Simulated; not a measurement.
# Dielectric response of LiF (110) films, part 3 of 7

How well do thin rocksalt LiF (110) films screen a perpendicular field?

Plane-wave DFT, PBEsol, built-in PAW (the session's first sound run).

So far, equivalent conductor thickness p/(ε₀AE) (Å): step 6 (response with the atoms held, 10 atoms, units 5) 4.06.

### 9. Response with the atoms relaxed, 10 atoms, units 5

This step: plane-wave DFT, PBEsol, built-in PAW; response to a field along the normal, atoms relaxed.

The two relaxed runs give the static response.

This step gave:

| Property | Result |
| --- | --- |
| equivalent conductor thickness p/(ε₀AE) | 7.046 Å |

Local field over the applied field, running mean. From the potentials at -0.05 and 0.05 V/Å; running mean over 1.425 Å, taken twice. The local field over applied field by z:

z (Å), local field over applied field and a bar:
```
      4.5      1.000 ##############################
      5.0      1.000 ##############################
      5.5      0.998 ##############################
      6.0      0.995 ##############################
      6.5      0.980 #############################
      7.0      0.913 ###########################
      7.5      0.728 ######################
      8.0      0.536 ################
      8.5      0.343 ##########
      9.0      0.206 #####
      9.5      0.061 #
     10.0      0.033 
     10.5      0.068 #
     11.0      0.128 ###
     11.5      0.140 ###
     12.0      0.143 ###
     12.5      0.134 ###
     13.0      0.095 ##
     13.5      0.036 
     14.0      0.036 
     14.5      0.140 ###
     15.0      0.295 ########
     15.5      0.453 #############
     16.0      0.654 ###################
     16.5      0.842 #########################
     17.0      0.966 #############################
     17.5      0.991 ##############################
     18.0      0.997 ##############################
     18.5      0.999 ##############################
     19.0      1.000 ##############################
     19.5      1.000 ##############################
```

The induced dipole is that of a conductor 7.05 Å thick.

### 10. Relaxing the film, 12 atoms, units 6

This step: plane-wave DFT, PBEsol, built-in PAW.

System of this step: LiF (110), 6 units. The cell holds 12 atoms: 6 Li and 6 F. Its edges and angles: a = 2.850 Å, b = 4.030 Å, c = 25.124 Å, α = 90.0°, β = 90.0°, γ = 90.0°. It derives from LiF (rocksalt LiF). Vacuum lies along c.

The next thickness, treated alike, so that differences show the interior and the faces cancel.

Input file input.yaml:

```yaml
crystal:
  lattice:
    - [2.84964033, 0.0, 0.0]
    - [0.0, 4.03, 0.0]
    - [0.0, 0.0, 25.1241008205]
  atoms:
    - { symbol: Li, position: [0.5, 0.5, 0.3582217754] }
    - { symbol: F, position: [0.5, 0.0, 0.3582217754] }
    - { symbol: Li, position: [0.0, 0.0, 0.4149330652] }
    - { symbol: F, position: [0.0, 0.5, 0.4149330652] }
    - { symbol: Li, position: [0.5, 0.5, 0.4716443551] }
    - { symbol: F, position: [0.5, 0.0, 0.4716443551] }
    - { symbol: Li, position: [0.0, 0.0, 0.5283556449] }
    - { symbol: F, position: [0.0, 0.5, 0.5283556449] }
    - { symbol: Li, position: [0.5, 0.5, 0.5850669348] }
    - { symbol: F, position: [0.5, 0.0, 0.5850669348] }
    - { symbol: Li, position: [0.0, 0.0, 0.6417782246] }
    - { symbol: F, position: [0.0, 0.5, 0.6417782246] }
kpoints:
  mp_grid: { grid: [10, 6, 1] }
hamiltonian:
  xc: pbesol
scf:
  occupations: { method: fixed }
  convergence: { dr2_threshold: 1.0e-09 }
efield:
  axis: 3
  dipole_correction: true
  ramp_position: 0.97
  ramp_width: 0.06
relax:
  f_tol: 0.003
  max_steps: 100
output:
  write_potential: true
  write_density: true
  volumetric_format: npy
```

The run is started by

```
$ dft run input.yaml --threads 4 --pin off --max-ram 16384MiB --backend cpu --events-out ev --progress --plain --runs-dir out
```

Numbers of over 12 decimals in the logs are rounded to 6 here.

Log:

```text
[...]
Crystal: 12 atoms, lattice volume = 288.526 Å³
Basis set: ecut = 420 eV, 5683 PW (Γ), exchange–correlation on 40×54×360 points (8 copies of the dense FFT grid, shifted against one another)
Bands: 42, of which v1, the nominal top of the filled ones, is band 30 counted from 1 (29 counted from 0)
Symmetry: 4 space group operations
k-points: 24 of 60
[...]
- { symbol: F, position: [0.5, 2.0827905587323111e-19, 0.472246] }
    - { symbol: Li, position: [0.0, -8.241923392468675e-19, 0.525974] }
    - { symbol: F, position: [0.0, 0.500000, 0.527754] }
    - { symbol: Li, position: [0.5, 0.500000, 0.588593] }
    - { symbol: F, position: [0.5, 1.5931490878646795e-19, 0.585527] }
    - { symbol: Li, position: [0.0, -2.748236098541433e-18, 0.633837] }
    - { symbol: F, position: [0.0, 0.500000, 0.639066] }
[key lines of the parts left out:]
SCF converged after 5 iterations
Free energy (F): -6038.164388 eV
Fermi energy:    -4.230412 eV
Dipole field:    D = 0.000000 V/Å  (p = 0.000000 e·Å, saw-weighted, corrected)
Work function:   Φ+ = 7.2242 eV   Φ− = 7.2242 eV
```

Elapsed: 37 s, on 4 threads of Arm Neoverse V1, shared host; peak memory 0.69 GiB.

The steps of the relaxation:

```
step  energy less that of the first step (eV)  largest force component (eV/Å)
   1                                   0.0000                          0.7074
   2                                  -0.0876                          0.3699
   3                                  -0.1736                          0.1459
   4                                  -0.1853                          0.0663
   5                                  -0.1868                          0.0094
   6                                  -0.1868                          0.0033
   7                                  -0.1868                          0.0003
```

The run keeps the 4 symmetry operations that it works with, so distortions that break them were not tested.

The atoms that moved most (Å):

```
atom     dx     dy      dz  length
 Li1  0.000  0.000   0.200   0.200
Li11  0.000  0.000  -0.200   0.200
 Li9  0.000  0.000   0.089   0.089
 Li3  0.000  0.000  -0.089   0.089
  F2  0.000  0.000   0.068   0.068
 F12  0.000  0.000  -0.068   0.068
 Li5  0.000  0.000   0.060   0.060
 Li7  0.000  0.000  -0.060   0.060
```

The relaxation took 7 steps and lowered the energy by 0.19 eV; the largest force on the free atoms ends at 3.2e-4 eV/Å.

The gap is 6.27 eV, with the valence edge 7.22 eV and the conduction edge 0.95 eV under the upper vacuum level.

### 11. The relaxed film, single point, 12 atoms, units 6

The next thickness, treated alike, so that differences show the interior and the faces cancel.

input.yaml, the sections that differ from step 10:

```yaml
crystal:
  lattice:
    - [2.84964033, 0.0, 0.0]
    - [0.0, 4.03, 0.0]
    - [0.0, 0.0, 25.1241008205]
  atoms:
    - { symbol: Li, position: [0.5, 0.5, 0.366163016] }
    - { symbol: F, position: [0.5, 0.0, 0.3609340423] }
    - { symbol: Li, position: [0.0, 0.0, 0.4114072023] }
    - { symbol: F, position: [0.0, 0.5, 0.4144727122] }
    - { symbol: Li, position: [0.5, 0.5, 0.4740259225] }
    - { symbol: F, position: [0.5, 0.0, 0.4722461935] }
    - { symbol: Li, position: [0.0, 0.0, 0.5259740776] }
    - { symbol: F, position: [0.0, 0.5, 0.5277538059] }
    - { symbol: Li, position: [0.5, 0.5, 0.5885927978] }
    - { symbol: F, position: [0.5, 0.0, 0.5855272875] }
    - { symbol: Li, position: [0.0, 0.0, 0.6338369845] }
    - { symbol: F, position: [0.0, 0.5, 0.639065958] }
output:
  eigenvalues: true
  write_potential: true
  write_density: true
  volumetric_format: npy
  elf: true
# kpoints, hamiltonian, scf, efield: as in step 10
# relax: removed
```

Log:

```text
[...]
Crystal: 12 atoms, lattice volume = 288.526 Å³
Basis set: ecut = 420 eV, 5683 PW (Γ)
Bands: 42, of which v1, the nominal top of the filled ones, is band 30 counted from 1 (29 counted from 0)
Symmetry: 4 space group operations
k-points: 24 of 60
[...]
k-point 1: bands = [... 26 lower, -4.8553, -4.8230, -4.2464, -4.2421, 2.2808, 2.2987, 3.3629, 3.9050, ... 8 higher]
  k-point 2: bands = [... 26 lower, -4.8251, -4.8050, -4.2709, -4.2662, 2.9623, 2.9699, 4.1221, 4.6324, ... 8 higher]
  k-point 23: bands = [... 26 lower, -4.9875, -4.9868, -4.7509, -4.7504, 5.3538, 5.3545, 6.8048, 6.8058, ... 8 higher]
[key lines of the parts left out:]
SCF converged after 10 iterations
Free energy (F): -6038.164499 eV
Fermi energy:    -4.230555 eV
Dipole field:    D = -0.000004 V/Å  (p = -0.000006 e·Å, saw-weighted, corrected)
Work function:   Φ+ = 7.2245 eV   Φ− = 7.2244 eV
```

The job ended after 10 s (4 threads; peak memory 0.75 GiB; 39 s of CPU time).

The gap is 6.27 eV, with the valence edge 7.22 eV and the conduction edge 0.95 eV under the upper vacuum level.

### 12. Atoms held, 12 atoms, units 6, field 0.05 V/Å

input.yaml: that of step 11 with these lines changed.

```diff
@@ -24,3 +24,3 @@
   occupations: { method: fixed }
-  convergence: { dr2_threshold: 1.0e-09 }
+  convergence: { dr2_threshold: 1.0e-10 }
 efield:
@@ -30,4 +30,4 @@
   ramp_width: 0.06
+  amplitude: 0.05
 output:
-  eigenvalues: true
   write_potential: true
@@ -35,2 +35 @@
   volumetric_format: npy
-  elf: true
```

Log:

```text
[...]
Crystal: 12 atoms, lattice volume = 288.526 Å³
Basis set: ecut = 420 eV, 5683 PW (Γ)
Bands: 42, of which v1, the nominal top of the filled ones, is band 30 counted from 1 (29 counted from 0)
Symmetry: 4 space group operations
k-points: 24 of 60
[...]
k-point 0: bands = [... 26 lower, -4.8923, -4.8010, -4.3149, -4.1494, 1.8934, 2.2061, 2.9813, 3.7462, ... 8 higher]
  k-point 1: bands = [... 26 lower, -4.8769, -4.7765, -4.3273, -4.1613, 2.1316, 2.4431, 3.2363, 3.9966, ... 8 higher]
  k-point 2: bands = [... 26 lower, -4.8889, -4.7384, -4.3520, -4.1852, 2.8120, 3.1161, 3.9904, 4.7263, ... 8 higher]
  k-point 23: bands = [... 26 lower, -5.0586, -4.9083, -4.8209, -4.6791, 5.2776, 5.4285, 6.7936, 6.8158, ... 8 higher]
[key lines of the parts left out:]
SCF converged after 12 iterations
Free energy (F): -6038.164878 eV
Fermi energy:    -4.149448 eV
Dipole field:    D = 0.009530 V/Å  (p = 0.015195 e·Å, saw-weighted, corrected)
```

Wall time 11 s (4 threads); peak memory 0.73 GiB; 42 s of CPU time.

The dipole is 0.0152 e·Å, and the gap on the mesh 6.043 eV.

### 13. Atoms held, 12 atoms, units 6, field -0.05 V/Å

input.yaml: that of step 12 with these lines changed.

```diff
@@ -30,3 +30,3 @@
   ramp_width: 0.06
-  amplitude: 0.05
+  amplitude: -0.05
 output:
```

Log:

```text
[...]
Crystal: 12 atoms, lattice volume = 288.526 Å³
Basis set: ecut = 420 eV, 5683 PW (Γ)
Bands: 42, of which v1, the nominal top of the filled ones, is band 30 counted from 1 (29 counted from 0)
Symmetry: 4 space group operations
k-points: 24 of 60
[...]
k-point 0: bands = [... 26 lower, -4.8925, -4.8014, -4.3144, -4.1500, 1.8939, 2.2057, 2.9832, 3.7451, ... 8 higher]
  k-point 1: bands = [... 26 lower, -4.8767, -4.7769, -4.3267, -4.1619, 2.1322, 2.4426, 3.2382, 3.9954, ... 8 higher]
  k-point 2: bands = [... 26 lower, -4.8885, -4.7389, -4.3514, -4.1858, 2.8125, 3.1157, 3.9924, 4.7251, ... 8 higher]
  k-point 23: bands = [... 26 lower, -5.0581, -4.9090, -4.8203, -4.6797, 5.2768, 5.4292, 6.7947, 6.8147, ... 8 higher]
[key lines of the parts left out:]
SCF converged after 12 iterations
Free energy (F): -6038.164879 eV
Fermi energy:    -4.149991 eV
Dipole field:    D = -0.009538 V/Å  (p = -0.015208 e·Å, saw-weighted, corrected)
```

Elapsed: 11 s, on 4 threads; peak memory 0.73 GiB.

The dipole is -0.0152 e·Å, and the gap on the mesh 6.044 eV.

### 14. Response with the atoms held, 12 atoms, units 6

This step: plane-wave DFT, PBEsol, built-in PAW; response to a field along the normal, atoms held.

Local field over the applied field, running mean. From the potentials at -0.05 and 0.05 V/Å; running mean over 1.425 Å, taken twice. Local field over applied field against z:

z (Å), local field over applied field and a bar from the least value:
```
      4.5      1.000 ##############################
      5.0      1.000 ##############################
      5.5      0.998 ##############################
      6.0      0.995 ##############################
      6.5      0.984 #############################
      7.0      0.953 ###########################
      7.5      0.883 ########################
      8.0      0.766 #################
      8.5      0.626 ##########
      9.0      0.510 ###
      9.5      0.452 
     10.0      0.450 
     10.5      0.471 #
     11.0      0.486 ##
     11.5      0.486 ##
     12.0      0.478 ##
     12.5      0.473 #
     13.0      0.476 ##
     13.5      0.485 ##
     14.0      0.488 ##
     14.5      0.476 ##
     15.0      0.455 
     15.5      0.447 
     16.0      0.490 ##
     16.5      0.593 ########
     17.0      0.732 ###############
     17.5      0.858 ######################
     18.0      0.940 ###########################
     18.5      0.979 #############################
     19.0      0.993 ##############################
     19.5      0.998 ##############################
     20.0      0.999 ##############################
     20.5      1.000 ##############################
```

The induced dipole is that of a conductor 4.79 Å thick.

### 15. Relaxation, 16 atoms, units 8

This step: plane-wave DFT, PBEsol, built-in PAW.

System of this step: LiF (110), 8 units. The cell holds 16 atoms: 8 Li and 8 F. Cell: a = 2.850 Å, b = 4.030 Å, c = 27.974 Å, α = 90.0°, β = 90.0°, γ = 90.0°. It derives from LiF (rocksalt LiF). Vacuum lies along c.

The next thickness, treated alike, so that differences show the interior and the faces cancel.

Input file input.yaml:

```yaml
crystal:
  lattice:
    - [2.84964033, 0.0, 0.0]
    - [0.0, 4.03, 0.0]
    - [0.0, 0.0, 27.9737411486]
  atoms:
    - { symbol: Li, position: [0.5, 0.5, 0.3217302953] }
    - { symbol: F, position: [0.5, 0.0, 0.3217302953] }
    - { symbol: Li, position: [0.0, 0.0, 0.3726644966] }
    - { symbol: F, position: [0.0, 0.5, 0.3726644966] }
    - { symbol: Li, position: [0.5, 0.5, 0.423598698] }
    - { symbol: F, position: [0.5, 0.0, 0.423598698] }
    - { symbol: Li, position: [0.0, 0.0, 0.4745328993] }
    - { symbol: F, position: [0.0, 0.5, 0.4745328993] }
    - { symbol: Li, position: [0.5, 0.5, 0.5254671007] }
    - { symbol: F, position: [0.5, 0.0, 0.5254671007] }
    - { symbol: Li, position: [0.0, 0.0, 0.576401302] }
    - { symbol: F, position: [0.0, 0.5, 0.576401302] }
    - { symbol: Li, position: [0.5, 0.5, 0.6273355034] }
    - { symbol: F, position: [0.5, 0.0, 0.6273355034] }
    - { symbol: Li, position: [0.0, 0.0, 0.6782697047] }
    - { symbol: F, position: [0.0, 0.5, 0.6782697047] }
kpoints:
  mp_grid: { grid: [10, 6, 1] }
hamiltonian:
  xc: pbesol
scf:
  occupations: { method: fixed }
  convergence: { dr2_threshold: 1.0e-09 }
efield:
  axis: 3
  dipole_correction: true
  ramp_position: 0.97
  ramp_width: 0.06
relax:
  f_tol: 0.003
  max_steps: 100
output:
  write_potential: true
  write_density: true
  volumetric_format: npy
```

Log:

```text
[...]
Crystal: 16 atoms, lattice volume = 321.252 Å³
Basis set: ecut = 420 eV, 6313 PW (Γ), exchange–correlation on 40×54×384 points (8 copies of the dense FFT grid, shifted against one another)
Bands: 56, of which v1, the nominal top of the filled ones, is band 40 counted from 1 (39 counted from 0)
Symmetry: 4 space group operations
k-points: 24 of 60
[...]
- { symbol: Li, position: [0.5, 0.5, 0.526132] }
    - { symbol: F, position: [0.5, 0.0, 0.525373] }
    - { symbol: Li, position: [0.0, 0.0, 0.574351] }
    - { symbol: F, position: [0.0, 0.5, 0.575534] }
    - { symbol: Li, position: [0.5, 0.5, 0.629869] }
    - { symbol: F, position: [0.5, 0.0, 0.627314] }
    - { symbol: Li, position: [0.0, 0.0, 0.670815] }
    - { symbol: F, position: [0.0, 0.5, 0.675400] }
[key lines of the parts left out:]
SCF converged after 6 iterations
Free energy (F): -8051.271286 eV
Fermi energy:    -3.624752 eV
Dipole field:    D = 0.000000 V/Å  (p = 0.000000 e·Å, saw-weighted, corrected)
Work function:   Φ+ = 7.2062 eV   Φ− = 7.2062 eV
```

The job ended after 51 s (4 threads; peak memory 0.84 GiB; 3.3 min of CPU time).

The steps of the relaxation:

```
step  energy less that of the first step (eV)  largest force component (eV/Å)
   1                                   0.0000                          0.7071
   2                                  -0.0876                          0.3723
   3                                  -0.1723                          0.1140
   4                                  -0.1812                          0.0438
   5                                  -0.1824                          0.0119
   6                                  -0.1824                          0.0006
```

The run keeps the 4 symmetry operations that it works with, so distortions that break them were not tested.

The atoms that moved most (Å):

```
atom     dx     dy      dz  length
Li15  0.000  0.000  -0.209   0.209
 Li1  0.000  0.000   0.209   0.209
  F2  0.000  0.000   0.080   0.080
 F16  0.000  0.000  -0.080   0.080
Li13  0.000  0.000   0.071   0.071
 Li3  0.000  0.000  -0.071   0.071
 Li5  0.000  0.000   0.057   0.057
Li11  0.000  0.000  -0.057   0.057
```

Final coordinates:

```cif
data_structure
_symmetry_space_group_name_H-M 'P 1'
_symmetry_Int_Tables_number 1
_cell_length_a 2.8496
_cell_length_b 4.0300
_cell_length_c 27.9737
_cell_angle_alpha 90.000
_cell_angle_beta 90.000
_cell_angle_gamma 90.000
_cell_volume 321.25
loop_
_atom_site_label
_atom_site_type_symbol
_atom_site_fract_x
_atom_site_fract_y
_atom_site_fract_z
_atom_site_occupancy
Li1 Li 0.50000 0.50000 0.32919 1
F2 F 0.50000 0.00000 0.32460 1
Li3 Li 0.00000 0.00000 0.37013 1
F4 F 0.00000 0.50000 0.37269 1
Li5 Li 0.50000 0.50000 0.42565 1
F6 F 0.50000 0.00000 0.42447 1
Li7 Li 0.00000 0.00000 0.47387 1
F8 F 0.00000 0.50000 0.47463 1
Li9 Li 0.50000 0.50000 0.52613 1
F10 F 0.50000 0.00000 0.52537 1
Li11 Li 0.00000 0.00000 0.57435 1
F12 F 0.00000 0.50000 0.57553 1
Li13 Li 0.50000 0.50000 0.62987 1
F14 F 0.50000 0.00000 0.62731 1
Li15 Li 0.00000 0.00000 0.67081 1
F16 F 0.00000 0.50000 0.67540 1
```

The relaxation took 6 steps and lowered the energy by 0.18 eV; the largest force on the free atoms ends at 6.0e-4 eV/Å.

The gap is 6.26 eV, with the valence edge 7.21 eV and the conduction edge 0.94 eV under the upper vacuum level.

### 16. The relaxed film, single point, 16 atoms, units 8

The next thickness, treated alike, so that differences show the interior and the faces cancel.

Input file input.yaml:

```yaml
crystal:
  lattice:
    - [2.84964033, 0.0, 0.0]
    - [0.0, 4.03, 0.0]
    - [0.0, 0.0, 27.9737411486]
  atoms:
    - { symbol: Li, position: [0.5, 0.5, 0.3291851647] }
    - { symbol: F, position: [0.5, 0.0, 0.324600244] }
    - { symbol: Li, position: [0.0, 0.0, 0.3701305456] }
    - { symbol: F, position: [0.0, 0.5, 0.3726858116] }
    - { symbol: Li, position: [0.5, 0.5, 0.4256488318] }
    - { symbol: F, position: [0.5, 0.0, 0.4244662461] }
    - { symbol: Li, position: [0.0, 0.0, 0.4738677692] }
    - { symbol: F, position: [0.0, 0.5, 0.4746268844] }
    - { symbol: Li, position: [0.5, 0.5, 0.5261322312] }
    - { symbol: F, position: [0.5, 0.0, 0.5253731152] }
    - { symbol: Li, position: [0.0, 0.0, 0.5743511682] }
    - { symbol: F, position: [0.0, 0.5, 0.5755337538] }
    - { symbol: Li, position: [0.5, 0.5, 0.6298694548] }
    - { symbol: F, position: [0.5, 0.0, 0.6273141883] }
    - { symbol: Li, position: [0.0, 0.0, 0.670814835] }
    - { symbol: F, position: [0.0, 0.5, 0.675399756] }
kpoints:
  mp_grid: { grid: [10, 6, 1] }
hamiltonian:
  xc: pbesol
scf:
  occupations: { method: fixed }
  convergence: { dr2_threshold: 1.0e-09 }
efield:
  axis: 3
  dipole_correction: true
  ramp_position: 0.97
  ramp_width: 0.06
output:
  eigenvalues: true
  write_potential: true
  write_density: true
  volumetric_format: npy
```

Log:

```text
[...]
Crystal: 16 atoms, lattice volume = 321.252 Å³
Basis set: ecut = 420 eV, 6313 PW (Γ)
Bands: 56, of which v1, the nominal top of the filled ones, is band 40 counted from 1 (39 counted from 0)
Symmetry: 4 space group operations
k-points: 24 of 60
[...]
k-point 1: bands = [... 36 lower, -4.2383, -4.2231, -3.6367, -3.6361, 2.8772, 2.8836, 3.9520, 4.4807, ... 12 higher]
  k-point 2: bands = [... 36 lower, -4.2125, -4.2051, -3.6598, -3.6591, 3.5547, 3.5582, 4.7100, 5.2129, ... 12 higher]
  k-point 23: bands = [... 36 lower, -4.3877, -4.3870, -4.1164, -4.1158, 5.9186, 5.9193, 6.9909, 6.9919, ... 12 higher]
[key lines of the parts left out:]
SCF converged after 9 iterations
Free energy (F): -8051.271462 eV
Fermi energy:    -3.624548 eV
Dipole field:    D = -0.000004 V/Å  (p = -0.000007 e·Å, saw-weighted, corrected)
Work function:   Φ+ = 7.2061 eV   Φ− = 7.2060 eV
```

The job ended after 15 s (4 threads; peak memory 0.92 GiB).

The gap is 6.26 eV, with the valence edge 7.21 eV and the conduction edge 0.94 eV under the upper vacuum level.

(Continued in part 4 of 7.)

[Logs are printed without paths, hosts, clocks, repeated set-up lines and the standing remarks that a program may print on its own settings, such as how far it seeks lower states.]

[Hosts, paths, dates, database ids (printed as entryN), source tags and the programs' standing remarks are cut or masked in the printed files.]

[Maps of the electrostatic potential energy from the program leave out the sawtooth potential of an applied field or a dipole correction, so their vacuum need not be flat; planar profiles and work functions include it.]
